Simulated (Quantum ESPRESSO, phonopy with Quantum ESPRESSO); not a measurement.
# Grüneisen parameters and expansion of HfO2 (Fm-3m)

Which modes of HfO2 drive its thermal expansion?

Method: DFT PBE, scalar-relativistic, plane waves, GBRV ultrasoft pseudopotentials, in Quantum ESPRESSO 7.5.

This is a report of a sequence of runs, with most program output left out.

## Step 1: The starting structure

Symmetry: Fm-3m, No. 225, cubic system. Conventional cell: a = 5.115 Å, b = 5.115 Å, c = 5.115 Å, α = 90.00°, β = 90.00°, γ = 90.00°. Hf has 8 O at 2.21 Å nearest. O has 4 Hf at 2.21 Å nearest. Farther neighbours and most contacts between anions are not listed.

Structure file:

```cif
data_structure
_symmetry_space_group_name_H-M 'Fm-3m'
_symmetry_Int_Tables_number 225
_cell_length_a 5.1150
_cell_length_b 5.1150
_cell_length_c 5.1150
_cell_angle_alpha 90.000
_cell_angle_beta 90.000
_cell_angle_gamma 90.000
_cell_volume 133.82
loop_
_atom_site_label
_atom_site_type_symbol
_atom_site_symmetry_multiplicity
_atom_site_Wyckoff_symbol
_atom_site_fract_x
_atom_site_fract_y
_atom_site_fract_z
_atom_site_occupancy
Hf1 Hf 4 a 0.00000 0.00000 0.00000 1
O1 O 8 c 0.25000 0.75000 0.75000 1
```

## Step 2: A first coarse run

Before spending time, one coarse run tells the gap and the pressure of the starting cell.

probe.in reads:

```
&control
   calculation = 'scf'
   prefix = 'x'
   outdir = './tmp'
   pseudo_dir = './pseudo'
   tprnfor = .true.
   tstress = .true.
   verbosity = 'high'
/
&system
   ibrav = 0
   nat = 3
   ntyp = 2
   ecutwfc = 45.0
   ecutrho = 270.0
   occupations = 'smearing'
   smearing = 'gaussian'
   degauss = 0.01
/
&electrons
   conv_thr = 1.0d-07
   mixing_beta = 0.7
   electron_maxstep = 100
/
ATOMIC_SPECIES
 Hf    178.4900  Hf.upf
 O      15.9990  O.upf
CELL_PARAMETERS angstrom
     0.000000000    2.557500000    2.557500000
     2.557500000    0.000000000    2.557500000
     2.557500000    2.557500000    0.000000000
ATOMIC_POSITIONS crystal
 Hf     0.000000000   0.000000000   0.000000000
 O      0.250000000   0.250000000   0.250000000
 O      0.750000000   0.750000000   0.750000000
K_POINTS automatic
 6 6 6 0 0 0
```

Run with:

```bash
OMP_NUM_THREADS=1 mpirun -n 4 pw.x -nk 4 -in probe.in > probe.out
```

Run time: 3.4 s. Hardware: 4 MPI ranks of Arm Neoverse V1, shared host.

A gap read on the k-mesh alone can miss the band edges.

This step gave:

```
volume per atom   : 11.15 Å³
pressure          : -4.657 GPa
gap on the k-mesh : 3.768 eV
```

The start is under -4.7 GPa at this level and looks like an insulator or semiconductor on this mesh.

## Step 3: Finding the static equilibrium

The vibrations must be taken about the equilibrium of this functional, not about the starting cell, so the structure is relaxed.

relax.in reads:

```
&control
   calculation = 'vc-relax'
   prefix = 'x'
   outdir = './tmp'
   pseudo_dir = './pseudo'
   tprnfor = .true.
   tstress = .true.
   forc_conv_thr = 2.0d-05
   etot_conv_thr = 1.0d-07
   nstep = 40
/
&system
   ibrav = 0
   nat = 3
   ntyp = 2
   ecutwfc = 45.0
   ecutrho = 270.0
   occupations = 'fixed'
   nbnd = 14
/
&electrons
   conv_thr = 1.0d-11
   mixing_beta = 0.7
   electron_maxstep = 100
/
&ions
/
&cell
   press_conv_thr = 0.1
/
ATOMIC_SPECIES
 Hf    178.4900  Hf.upf
 O      15.9990  O.upf
CELL_PARAMETERS angstrom
     0.000000000    2.557500000    2.557500000
     2.557500000    0.000000000    2.557500000
     2.557500000    2.557500000    0.000000000
ATOMIC_POSITIONS crystal
 Hf     0.000000000   0.000000000   0.000000000
 O      0.250000000   0.250000000   0.250000000
 O      0.750000000   0.750000000   0.750000000
K_POINTS automatic
 8 8 8 0 0 0
```

Run with:

```bash
OMP_NUM_THREADS=1 mpirun -n 4 pw.x -nk 4 -in relax.in > relax.out
```

Run time: 26 s. Hardware: 4 MPI ranks; 1.7 min of CPU time.

Relaxation path:

| step | energy less that of the first step (eV) | largest force (eV/Å) | volume (Å³) |
| --- | --- | --- | --- |
| 1 | 0.0000 | 0.0000 | 33.46 |
| 2 | -0.0090 | 0.0000 | 32.67 |
| 3 | -0.0095 | 0.0000 | 32.82 |
| 4 | -0.0095 | 0.0000 | 32.81 |
| 5 | -0.0080 | 0.0000 | 32.81 |

```csv
"conventional cell, symmetrised",before,after,change
a (Å),5.115,5.082,-0.6 %
b (Å),5.115,5.082,-0.6 %
c (Å),5.115,5.082,-0.6 %
volume (Å³/atom),11.15,10.94,-1.9 %
```

Final coordinates:

```
CELL_PARAMETERS angstrom
0.00000 2.54105 2.54105
2.54105 0.00000 2.54105
2.54105 2.54105 0.00000
ATOMIC_POSITIONS crystal
Hf 0.00000 0.00000 0.00000
O 0.25000 0.25000 0.25000
O 0.75000 0.75000 0.75000
```

This step gave:

* volume per atom: 10.94 Å³
* pressure: 0.03 GPa
* gap on the k-mesh: 3.821 eV

After the last step pw.x solved the final cell once more on a basis chosen for it, which moves the energy without moving the atoms.

## Step 4: Ground state at this cell

A tight ground state at this cell gives the energy of this member; its pressure is the stress at this cutoff, which can carry an offset from the finite basis.

scf.in reads:

```
&control
   calculation = 'scf'
   prefix = 'x'
   outdir = './tmp'
   pseudo_dir = './pseudo'
   tprnfor = .true.
   tstress = .true.
/
&system
   ibrav = 0
   nat = 3
   ntyp = 2
   ecutwfc = 45.0
   ecutrho = 270.0
   occupations = 'fixed'
   nbnd = 14
/
&electrons
   conv_thr = 1.0d-12
   mixing_beta = 0.7
   electron_maxstep = 100
/
ATOMIC_SPECIES
 Hf    178.4900  Hf.upf
 O      15.9990  O.upf
CELL_PARAMETERS angstrom
     0.000000000    2.541049847    2.541049847
     2.541049847    0.000000000    2.541049847
     2.541049847    2.541049847    0.000000000
ATOMIC_POSITIONS crystal
 Hf     0.000000000   0.000000000   0.000000000
 O      0.250000000   0.250000000   0.250000000
 O      0.750000000   0.750000000   0.750000000
K_POINTS automatic
 8 8 8 0 0 0
```

Run with:

```bash
OMP_NUM_THREADS=1 mpirun -n 4 pw.x -nk 4 -in scf.in > scf.out
```

Elapsed: 7.1 s, on 4 MPI ranks.

On a basis chosen for the relaxed cell the pressure is 0.03 GPa, small enough for phonons.

## Step 5: Zone-centre response

In a polar crystal the Born charges and ε∞ give the long-range dipole term that a finite supercell misses. They are those of this k-mesh and were not tested on a denser one; where the gap is small they converge slowly, and the LO modes with them.

ph.in reads:

```
phonons
&inputph
   prefix = 'x'
   outdir = './tmp'
   fildyn = 'x.dyn'
   tr2_ph = 1.0d-18
   epsil = .true.
/
0.000000000 0.000000000 0.000000000
```

scf.in is that of step 4.

Run with:

```bash
OMP_NUM_THREADS=1 mpirun -n 4 ph.x -nk 4 -in ph.in > ph.out
```

It took 1.8 min on 4 MPI ranks; 7.3 min of CPU time.

ε∞:

```
5.20 0.00 0.00
0.00 5.20 0.00
0.00 0.00 5.20
```

Born charge (rows field, columns displacement), before the sum rule (e), principal values of the symmetric part by kind of site:

```
atom  atoms with these values    low  middle   high   mean
 Hf1                        1   5.51    5.51   5.51   5.51
  O2                        2  -2.75   -2.75  -2.75  -2.75
```

In full for Hf1:

```
5.51 0.00 0.00
0.00 5.51 0.00
0.00 0.00 5.51
```

The Born charges sum to zero within 8.3e-4 e; the rest is removed before use. Acoustic frequencies in this log differ from zero by the error of the sum rule, which ph.x does not impose.

## Step 6: A displaced supercell

One atom (for the harmonic constants) or a pair of atoms (for the cubic ones) is moved by a few hundredths of an ångström; the forces on all atoms give a column of force constants. The threshold is tight because the forces are small.

System of this step: HfO2. The structure is orthorhombic, space group Imm2 (No. 44). Conventional cell: a = 7.187 Å, b = 10.164 Å, c = 7.187 Å, α = 90.00°, β = 90.00°, γ = 90.00°. Hf has 8 O at 2.18 to 2.22 Å nearest. Nearest to Hf lie 8 O at 2.20 Å. Hf has 8 O at 2.20 Å nearest. Nearest to O lie 4 Hf at 2.18 to 2.20 Å. Farther neighbours and most contacts between anions are not listed.

disp-00001.in reads:

```
&control
   calculation = 'scf'
   prefix = 'x'
   outdir = './tmp'
   pseudo_dir = './pseudo'
   tprnfor = .true.
   disk_io = 'none'
/
&system
   ibrav = 0
   nat = 24
   ntyp = 2
   ecutwfc = 45.0
   ecutrho = 270.0
   occupations = 'fixed'
   nbnd = 98
/
&electrons
   conv_thr = 1.0d-11
   mixing_beta = 0.7
   electron_maxstep = 100
/
ATOMIC_SPECIES
 Hf    178.4900  Hf.upf
 O      15.9990  O.upf
CELL_PARAMETERS angstrom
     0.000000000    5.082099694    5.082099694
     5.082099694    0.000000000    5.082099694
     5.082099694    5.082099694    0.000000000
ATOMIC_POSITIONS crystal
 Hf     0.002782735   0.000000000   0.000000000
 Hf     0.500000000   0.000000000   0.000000000
 Hf     0.000000000   0.500000000   0.000000000
 Hf     0.500000000   0.500000000   0.000000000
 Hf     0.000000000   0.000000000   0.500000000
 Hf     0.500000000   0.000000000   0.500000000
 Hf     0.000000000   0.500000000   0.500000000
 Hf     0.500000000   0.500000000   0.500000000
 O      0.125000000   0.125000000   0.125000000
 O      0.625000000   0.125000000   0.125000000
 O      0.125000000   0.625000000   0.125000000
 O      0.625000000   0.625000000   0.125000000
 O      0.125000000   0.125000000   0.625000000
 O      0.625000000   0.125000000   0.625000000
 O      0.125000000   0.625000000   0.625000000
 O      0.625000000   0.625000000   0.625000000
 O      0.375000000   0.375000000   0.375000000
 O      0.875000000   0.375000000   0.375000000
 O      0.375000000   0.875000000   0.375000000
 O      0.875000000   0.875000000   0.375000000
 O      0.375000000   0.375000000   0.875000000
 O      0.875000000   0.375000000   0.875000000
 O      0.375000000   0.875000000   0.875000000
 O      0.875000000   0.875000000   0.875000000
K_POINTS automatic
 3 3 3 0 0 0
```

Run with:

```bash
OMP_NUM_THREADS=1 mpirun -n 2 pw.x -nk 2 -in disp-00001.in > disp-00001.out
```

Wall time 5.1 min (2 MPI ranks); 10 min of CPU time.

This step gave:

* gap on the k-mesh: 3.820 eV

Force by atom:

```
atom  x (eV/Å)  y (eV/Å)  z (eV/Å)   size
 Hf1     0.000    -0.200    -0.200  0.283
 Hf2     0.000     0.126     0.126  0.179
 Hf3     0.062    -0.063     0.065  0.109
 Hf4    -0.062     0.065    -0.063  0.109
 Hf5     0.062     0.065    -0.063  0.109
 Hf6    -0.062    -0.063     0.065  0.109
 Hf7     0.000     0.003     0.003  0.004
 Hf8     0.000    -0.005    -0.005  0.008
  O9    -0.011     0.011     0.011  0.019
 O10     0.016     0.006     0.006  0.018
 O11     0.000     0.022     0.022  0.031
 O12     0.000    -0.014    -0.014  0.019
 O13     0.000     0.022     0.022  0.031
 O14     0.000    -0.014    -0.014  0.019
 O15    -0.015     0.002     0.002  0.015
 O16     0.015     0.001     0.001  0.015
 O17     0.015     0.002     0.002  0.015
 O18    -0.015     0.001     0.001  0.015
 O19     0.000    -0.014    -0.014  0.019
 O20     0.000     0.022     0.022  0.031
 O21     0.000    -0.014    -0.014  0.019
 O22     0.000     0.022     0.022  0.031
 O23     0.011     0.011     0.011  0.019
 O24    -0.016     0.006     0.006  0.018
```

At this level the gap is 3.82 eV on the k-mesh of the self-consistent run, which can miss the band edges.

## Step 7: A displaced supercell

disp-00002.in, as its differences from disp-00001.in of step 6:

```diff
@@ -30,3 +30,3 @@
 ATOMIC_POSITIONS crystal
- Hf     0.002782735   0.000000000   0.000000000
+ Hf     0.000000000   0.000000000   0.000000000
  Hf     0.500000000   0.000000000   0.000000000
@@ -38,3 +38,3 @@
  Hf     0.500000000   0.500000000   0.500000000
- O      0.125000000   0.125000000   0.125000000
+ O      0.127782735   0.125000000   0.125000000
  O      0.625000000   0.125000000   0.125000000
```

Run with:

```bash
OMP_NUM_THREADS=1 mpirun -n 2 pw.x -nk 2 -in disp-00002.in > disp-00002.out
```

Elapsed: 5.8 min, on 2 MPI ranks.

## Step 8: Phonons, V/V0 1

This step: DFT PBE, scalar-relativistic, plane waves, GBRV ultrasoft pseudopotentials (phonopy with Quantum ESPRESSO 4.10.0 / 7.5).

Wall time 5.8 min (4 threads).

This step gave:

```yaml
point_group: m-3m
highest_frequency: 684.3 cm⁻¹
lowest_frequency_on_the_path: -224.8 cm⁻¹
```

Phonopy, LO-TO term from ph.x's tensors. The phonon branches at the labelled points (cm⁻¹):

```
    point  branch 1  branch 2  branch 3  branch 4  branch 5  branch 6  branch 7  branch 8  branch 9
        Γ         0         0         0       228       228       571       571       571       612
  halfway        70        70       189       272       272       384       570       570       651
        X      -225        93        93       252       290       290       556       556       684
  halfway      -195        94       109       240       300       306       552       560       676
        U       -82        95       140       211       329       342       537       569       654
jump to K       -82        95       140       211       329       342       537       569       654
  halfway        91        92       158       260       399       481       488       585       601
        Γ         0         0         0       228       228       571       571       571       612
  halfway        78        78       135       327       327       534       534       538       593
        L        86        86       186       397       397       498       504       504       580
  halfway        92       142       183       288       296       442       490       600       605
        W        94       156       160       181       181       460       460       624       625
  halfway      -163        94       124       230       262       354       532       577       668
        X      -225        93        93       252       290       290       556       556       684
```

The modes has structure finer than the step of the table below, so its rows give means over 50 cm⁻¹, whole bins alone (the curve runs from -230 to 714 cm⁻¹). Peaks (cm⁻¹: height): Hf 90.9: 0.0542, 180.0: 0.0210; O 286.9: 0.0151, 571.9: 0.0291.

Phonopy on the run's constants, 19x19x19 mesh, Gaussian sigma 6.7 cm⁻¹. Table of modes by wavenumber; means over each step; values in 1/cm⁻¹/cell:

```csv
wavenumber (cm⁻¹),Hf,O
-200,0,4.1e-4
-150,0,6.6e-4
-100,0,6.6e-4
-50,0,2.9e-4
0,6.3e-5,1.6e-5
50,0.00468,6.1e-4
100,0.0283,0.00120
150,0.0117,0.00185
200,0.0122,0.00336
250,0.00195,0.00906
300,2.3e-4,0.0130
350,1.3e-4,0.0105
400,8.0e-5,0.00974
450,6.7e-5,0.00779
500,2.0e-5,0.0118
550,4.2e-5,0.0188
600,4.4e-4,0.0212
650,1.5e-4,0.00848
```

No LO-TO term. The modes at Γ (shares of kinetic energy by element, %):

```csv
mode,frequency (cm⁻¹),symmetry,Hf %,O %
1,0.0,T1u,85,15
2,0.0,T1u,85,15
3,0.0,T1u,85,15
4,227.6,T1u,15,85
5,227.6,T1u,15,85
6,227.6,T1u,15,85
7,570.8,T2g,0,100
8,570.8,T2g,0,100
9,570.8,T2g,0,100
```

Displacements in mode 4 (227.6 cm⁻¹), the largest set to 1:
```
Hf1  0.02 -0.18  0.05
O2  -0.10  1.00 -0.28
O3  -0.10  1.00 -0.28
```

Displacements in mode 9 (570.8 cm⁻¹), the largest set to 1:
```
Hf1  0.00  0.00  0.00
O2   0.52 -0.50 -1.00
O3  -0.52  0.50  1.00
```

The lowest frequency on the path is -225 cm⁻¹, so the cell is unstable here and gives no valid free energy.

The time given is that of the 2 pw.x runs on displaced cells behind this step.

## Step 9: Self-consistent run, V/V0 1.015

This step: DFT PBE, scalar-relativistic, plane waves, GBRV ultrasoft pseudopotentials (Quantum ESPRESSO 7.5).

System of this step: HfO2. Symmetry: Fm-3m, No. 225, cubic system. The conventional cell has a = 5.107 Å, b = 5.107 Å, c = 5.107 Å, α = 90.00°, β = 90.00°, γ = 90.00°. Nearest to Hf lie 8 O at 2.21 Å. Nearest to O lie 4 Hf at 2.21 Å. Farther neighbours and most contacts between anions are not listed.

scf.in: that of step 5 with these lines changed.

```diff
@@ -26,5 +26,5 @@
 CELL_PARAMETERS angstrom
-     0.000000000    2.541049847    2.541049847
-     2.541049847    0.000000000    2.541049847
-     2.541049847    2.541049847    0.000000000
+     0.000000000    2.553692094    2.553692094
+     2.553692094    0.000000000    2.553692094
+     2.553692094    2.553692094    0.000000000
 ATOMIC_POSITIONS crystal
```

Run with:

```bash
OMP_NUM_THREADS=1 mpirun -n 4 pw.x -nk 4 -in scf.in > scf.out
```

Run time: 8.2 s. Hardware: 4 MPI ranks; 32 s of CPU time.

At this level the gap is 3.78 eV on the k-mesh of the self-consistent run, which can miss the band edges.

## Step 10: Zone-centre response

ph.in is that of step 5.

scf.in is that of step 9.

Run with:

```bash
OMP_NUM_THREADS=1 mpirun -n 4 ph.x -nk 4 -in ph.in > ph.out
```

Run time: 1.8 min. Hardware: 4 MPI ranks.

ε∞:

```
5.21 0.00 0.00
0.00 5.21 0.00
0.00 0.00 5.21
```

The Born charges sum to zero within 9.1e-4 e; the rest is removed before use. Acoustic frequencies in this log differ from zero by the error of the sum rule, which ph.x does not impose.

## Step 11: A displaced supercell

System of this step: HfO2. Symmetry: Imm2, No. 44, orthorhombic system. Conventional cell: a = 7.223 Å, b = 10.215 Å, c = 7.223 Å, α = 90.00°, β = 90.00°, γ = 90.00°. Nearest to Hf lie 8 O at 2.20 to 2.23 Å. Hf has 8 O at 2.21 Å nearest. Nearest to Hf lie 8 O at 2.21 Å. O has 4 Hf at 2.20 to 2.21 Å nearest. Farther neighbours and most contacts between anions are not listed.

disp-00001.in: that of step 6 with these lines changed.

```diff
@@ -26,7 +26,7 @@
 CELL_PARAMETERS angstrom
-     0.000000000    5.082099694    5.082099694
-     5.082099694    0.000000000    5.082099694
-     5.082099694    5.082099694    0.000000000
+     0.000000000    5.107384188    5.107384188
+     5.107384188    0.000000000    5.107384188
+     5.107384188    5.107384188    0.000000000
 ATOMIC_POSITIONS crystal
- Hf     0.002782735   0.000000000   0.000000000
+ Hf     0.002768959   0.000000000   0.000000000
  Hf     0.500000000   0.000000000   0.000000000
```

Run with:

```bash
OMP_NUM_THREADS=1 mpirun -n 2 pw.x -nk 2 -in disp-00001.in > disp-00001.out
```

Elapsed: 4.7 min, on 2 MPI ranks.

## Step 12: Phonons, V/V0 1.015

This step: DFT PBE, scalar-relativistic, plane waves, GBRV ultrasoft pseudopotentials (phonopy with Quantum ESPRESSO 4.10.0 / 7.5).

Elapsed: 6.5 min, on 4 threads; 22 min of CPU time.

The lowest frequency on the path is -233 cm⁻¹, so the cell is unstable here and gives no valid free energy. The highest zone-centre mode (no LO–TO term) moved by -2.2 % for a volume change of +1.5 %.

The time given is that of the 2 pw.x runs on displaced cells behind this step.

## Step 13: Self-consistent run, V/V0 0.985

This step: DFT PBE, scalar-relativistic, plane waves, GBRV ultrasoft pseudopotentials (Quantum ESPRESSO 7.5).

System of this step: HfO2. Symmetry: Fm-3m, No. 225, cubic system. The conventional cell has a = 5.057 Å, b = 5.057 Å, c = 5.057 Å, α = 90.00°, β = 90.00°, γ = 90.00°. Nearest to Hf lie 8 O at 2.19 Å. Nearest to O lie 4 Hf at 2.19 Å. Farther neighbours and most contacts between anions are not listed.

scf.in: that of step 10 with these lines changed.

```diff
@@ -26,5 +26,5 @@
 CELL_PARAMETERS angstrom
-     0.000000000    2.553692094    2.553692094
-     2.553692094    0.000000000    2.553692094
-     2.553692094    2.553692094    0.000000000
+     0.000000000    2.528280537    2.528280537
+     2.528280537    0.000000000    2.528280537
+     2.528280537    2.528280537    0.000000000
 ATOMIC_POSITIONS crystal
```

Run with:

```bash
OMP_NUM_THREADS=1 mpirun -n 4 pw.x -nk 4 -in scf.in > scf.out
```

It took 7.7 s on 4 MPI ranks; 31 s of CPU time.

The run ends at a pressure of 3.96 GPa.

## Step 14: Born charges and dielectric tensor

ph.in is that of step 10.

scf.in is that of step 13.

Run with:

```bash
OMP_NUM_THREADS=1 mpirun -n 4 ph.x -nk 4 -in ph.in > ph.out
```

It took 1.8 min on 4 MPI ranks; 7.4 min of CPU time.

ε∞:

```
5.18 0.00 0.00
0.00 5.18 0.00
0.00 0.00 5.18
```

The Born charges sum to zero within 8.3e-4 e; the rest is removed before use. Acoustic frequencies in this log differ from zero by the error of the sum rule, which ph.x does not impose.

## Step 15: Forces on a displaced cell

System of this step: HfO2. The structure is orthorhombic, space group Imm2 (No. 44). The conventional cell has a = 7.151 Å, b = 10.113 Å, c = 7.151 Å, α = 90.00°, β = 90.00°, γ = 90.00°. Nearest to Hf lie 8 O at 2.17 to 2.21 Å. Nearest to Hf lie 8 O at 2.19 Å. Hf has 8 O at 2.19 Å nearest. Nearest to O lie 4 Hf at 2.17 to 2.19 Å. Farther neighbours and most contacts between anions are not listed.

disp-00001.in: that of step 11 with these lines changed.

```diff
@@ -26,7 +26,7 @@
 CELL_PARAMETERS angstrom
-     0.000000000    5.107384188    5.107384188
-     5.107384188    0.000000000    5.107384188
-     5.107384188    5.107384188    0.000000000
+     0.000000000    5.056561074    5.056561074
+     5.056561074    0.000000000    5.056561074
+     5.056561074    5.056561074    0.000000000
 ATOMIC_POSITIONS crystal
- Hf     0.002768959   0.000000000   0.000000000
+ Hf     0.002796789   0.000000000   0.000000000
  Hf     0.500000000   0.000000000   0.000000000
```

Run with:

```bash
OMP_NUM_THREADS=1 mpirun -n 2 pw.x -nk 2 -in disp-00001.in > disp-00001.out
```

Elapsed: 5.2 min, on 2 MPI ranks; 10 min of CPU time.

## Step 16: Lattice dynamics at this volume, V/V0 0.985

This step: DFT PBE, scalar-relativistic, plane waves, GBRV ultrasoft pseudopotentials (phonopy with Quantum ESPRESSO 4.10.0 / 7.5).

Wall time 6.3 min (4 threads); 23 min of CPU time.

The lowest frequency on the path is -215 cm⁻¹, so the cell is unstable here and gives no valid free energy. The highest zone-centre mode (no LO–TO term) moved by +2.3 % for a volume change of -1.5 %.

The time given is that of the 2 pw.x runs on displaced cells behind this step.

(Continued in part 2 of 2.)

[Logs are printed without paths, hosts, clocks, repeated set-up lines and the standing remarks that a program may print on its own settings, such as how far it seeks lower states.]

[Hosts, paths, dates, database ids (printed as entryN), source tags and the programs' standing remarks are cut or masked in the printed files.]

[A step with changed settings may run another functional than the one named; its input shows which.]

[Of the runs on displaced cells, only some may be shown.]
